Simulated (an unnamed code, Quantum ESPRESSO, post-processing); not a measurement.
# From contact to tunnelling: a Si chain with one bond drawn out, part 2 of 2

Wanted: T at the Fermi level along a series, and its decay constant, for a Si chain with one bond drawn out.

Quantum ESPRESSO 7.5; plane-wave DFT, PBE, GBRV ultrasoft pseudopotentials; cross-check by the unnamed code with PAW datasets.

So far. Step 9 (Transmission with pwcond.x, 1.4 Å): T goes from 1.56 to 0.474, a factor of 3.3. Step 10 (Cross-check with the unnamed code, 1.4 Å): the unnamed code finds T = 0.394 against pwcond's 0.474.

### 11. SCF with pw.x, 2.2 Å

Level of this step: plane-wave DFT, PBE, GBRV ultrasoft pseudopotentials (Quantum ESPRESSO 7.5).

The input, j3.scf.in:

```
&control
  prefix = 'j3.scf'
  outdir = './out'
  pseudo_dir = './pseudo'
  calculation = 'scf'
  tprnfor = .true.
/
&system
  ibrav = 0
  nat = 10
  ntyp = 1
  ecutwfc = 34
  ecutrho = 170
  occupations = 'smearing'
  smearing = 'mv'
  degauss = 0.01
/
&electrons
  conv_thr = 1e-07
  mixing_beta = 0.25
  electron_maxstep = 120
  mixing_mode = 'local-TF'
/
ATOMIC_SPECIES
  Si  28.0850  si_pbe_v1.uspp.F.UPF
CELL_PARAMETERS angstrom
  7.50000000000000 0.00000000000000 0.00000000000000
  0.00000000000000 7.50000000000000 0.00000000000000
  0.00000000000000 0.00000000000000 24.20000000000000
ATOMIC_POSITIONS crystal
  Si  0.500000000000 0.500000000000 0.000000000000
  Si  0.500000000000 0.500000000000 0.090909090909
  Si  0.500000000000 0.500000000000 0.181818181818
  Si  0.500000000000 0.500000000000 0.272727272727
  Si  0.500000000000 0.500000000000 0.363636363636
  Si  0.500000000000 0.500000000000 0.545454545455
  Si  0.500000000000 0.500000000000 0.636363636364
  Si  0.500000000000 0.500000000000 0.727272727273
  Si  0.500000000000 0.500000000000 0.818181818182
  Si  0.500000000000 0.500000000000 0.909090909091
K_POINTS automatic
  1 1 3 0 0 0
```

Started as:

```bash
$ OMP_NUM_THREADS=1 mpirun -n 4 pw.x -nk 1 -in j3.scf.in > j3.scf.out
```

Read from the output:

| Item | Value |
| --- | --- |
| free energy | -1284.5863 eV |
| Fermi energy | -3.300 eV |

### 12. Transmission with pwcond.x, 2.2 Å

The input, j3.cond.in:

```
&inputcond
  outdir = './out'
  prefixt = 'j3.scf'
  tran_file = 'j3.cond.dat'
  bdl = 0.5866666667
  bds = 3.2266666667
  ikind = 1
  ewind = 4.0
  epsproj = 1e-05
  nz1 = 7
  energy0 = 2.0
  denergy = -0.1
/
1
  0.00000000 0.00000000 1.00000000
41
```

Started as:

```bash
$ OMP_NUM_THREADS=1 mpirun -n 4 pwcond.x -in j3.cond.in > j3.cond.out
```

Numbers from this step:

| Item | Value |
| --- | --- |
| transmission at the Fermi level, one spin | 0.06887 |
| conductance | 0.06887 G₀ |

Per spin. Table of transmission by energy, zero at the Fermi level:

energy (eV), transmission and a bar:
```
    -2.00      0.000 
    -1.90      0.000 
    -1.80      0.000 
    -1.70      0.000 
    -1.60      0.000 
    -1.50      0.000 
    -1.40      0.000 
    -1.20      0.002 
    -1.10      0.002 
    -1.00      0.003 #
    -0.90      0.006 #
    -0.80      0.011 ##
    -0.70      0.016 ###
    -0.60      0.021 ####
    -0.50      0.027 ######
    -0.40      0.033 #######
    -0.30      0.041 #########
    -0.20      0.050 ###########
    -0.10      0.060 #############
     0.00      0.069 ###############
     0.10      0.075 ################
     0.20      0.076 ################
     0.30      0.070 ###############
     0.40      0.038 ########
     0.50      0.068 ##############
     0.60      0.073 ###############
     0.70      0.074 ################
     0.80      0.076 ################
     0.90      0.079 #################
     1.00      0.082 #################
     1.10      0.086 ##################
     1.20      0.091 ###################
     1.40      0.101 #####################
     1.50      0.107 #######################
     1.60      0.114 ########################
     1.70      0.120 #########################
     1.80      0.127 ###########################
     1.90      0.135 ############################
     2.00      0.142 ##############################
```

T goes from 0.474 to 0.0689, a factor of 6.9.

### 13. The same in the unnamed code, 2.2 Å

Level of this step: plane-wave DFT, PBE, unnamed-code PAW (unnamed code).

The input, input.yaml:

```yaml
crystal:
  lattice:
    - [7.5, 0.0, 0.0]
    - [0.0, 7.5, 0.0]
    - [0.0, 0.0, 24.2]
  atoms:
    - { symbol: Si, position: [0.5, 0.5, 0.0] }
    - { symbol: Si, position: [0.5, 0.5, 0.0909090909] }
    - { symbol: Si, position: [0.5, 0.5, 0.1818181818] }
    - { symbol: Si, position: [0.5, 0.5, 0.2727272727] }
    - { symbol: Si, position: [0.5, 0.5, 0.3636363636] }
    - { symbol: Si, position: [0.5, 0.5, 0.5454545455] }
    - { symbol: Si, position: [0.5, 0.5, 0.6363636364] }
    - { symbol: Si, position: [0.5, 0.5, 0.7272727273] }
    - { symbol: Si, position: [0.5, 0.5, 0.8181818182] }
    - { symbol: Si, position: [0.5, 0.5, 0.9090909091] }
kpoints:
  mp_grid: { grid: [1, 1, 4] }
hamiltonian:
  xc: pbe
scf:
  occupations: { method: fermi_dirac, width: 0.1 }
  convergence: { dr2_threshold: 1.0e-08 }
output:
  transmission:
    leads: [[0, 1]]
    e_range: [-2.0, 2.0]
    de: 0.05
    kmesh: [1, 1]
    reduced_basis: true
  write_potential: true
  write_density: true
  volumetric_format: npy
```

Started as:

```bash
$ dft run input.yaml --threads 4 --pin off --max-ram 8192MiB --backend cpu --events-out ev --progress --plain --runs-dir out
```

The job ended after 26 s (4 threads; peak memory 1.3 GiB).

Read from the output:

| Quantity | Value |
| --- | --- |
| free energy | -6337.2015 eV |
| energy at zero smearing | -6337.0136 eV |
| smearing term TS | 0.3758 eV |
| Fermi energy | -3.348 eV |
| transmission at the Fermi level, one spin | 0.05690 |
| step of the lead's Hamiltonian over a period | 41.2 meV |

Per spin. Transmission against energy, zero at the Fermi level:

```
energy (eV)  transmission
      -2.00             0
      -1.85             0
      -1.70             0
      -1.60             0
      -1.45             0
      -1.30        3.2e-4
      -1.15       0.00142
      -1.05       0.00197
      -0.90       0.00599
      -0.75        0.0123
      -0.60        0.0198
      -0.50        0.0260
      -0.35        0.0370
      -0.20        0.0479
      -0.05        0.0553
       0.00        0.0569
       0.05        0.0581
       0.20        0.0606
       0.35        0.0626
       0.50        0.0653
       0.60        0.0676
       0.75        0.0718
       0.90        0.0769
       1.05        0.0828
       1.15        0.0872
       1.30        0.0944
       1.45         0.102
       1.60         0.111
       1.70         0.117
       1.85         0.128
       2.00         0.139
```

The unnamed code finds T = 0.0569 against pwcond's 0.0689.

### 14. The series side by side

All levels:

```
level  T by pwcond  T by unnamed  lead channels
0.3 Å        2.705        2.668              3
0.8 Å        1.565          1.4              3
1.4 Å       0.4737       0.3941              3
2.2 Å      0.06887       0.0569              3
```

### 15. Worked from the printed numbers

G = 2.71 × 77.48 µS = 210 µS a cell, a resistance of 4.77 kΩ.

κ = ln(T₁/T₂)/(2Δd) = ln(0.4737/0.06887)/(2 × 0.8 Å) = 1.21 1/Å.

### 16. What came out

| Item | Value |
| --- | --- |
| conductance a cell at 0.3 Å | 2.71 G₀ |
| conductance a cell at 0.8 Å | 1.56 G₀ |
| conductance a cell at 1.4 Å | 0.474 G₀ |
| conductance a cell at 2.2 Å | 0.0689 G₀ |
| fall of ln T per Å over the last interval | 2.41 |

What this shows: The conductance goes from 2.71 G₀ at 0.3 Å to 0.0689 G₀ at 2.2 Å (PBE, GBRV ultrasoft). Interval by interval ln T falls by 1.10, 1.99 and 2.41 per Å: the decay still steepens, so it isn't yet a plain exponential. The last interval gives κ = 1.21 1/Å in T ∝ exp(−2κd), an apparent barrier of (κ/0.512)² = 5.5 eV, while the decay still steepens. The unnamed code follows the series within a factor of 1.21. The geometries are as built, not relaxed, and the leads are short. Semilocal functionals lack the image potential in a vacuum gap.

[Logs are printed without paths, hosts, clocks, repeated set-up lines and the standing remarks that a program may print on its own settings, such as how far it seeks lower states.]

[Hosts, paths, dates, database ids (printed as entryN), source tags and the programs' standing remarks are cut or masked in the printed files.]

[Maps of the electrostatic potential energy from the unnamed code leave out the sawtooth potential of an applied field or a dipole correction, so their vacuum need not be flat; planar profiles and work functions include it.]
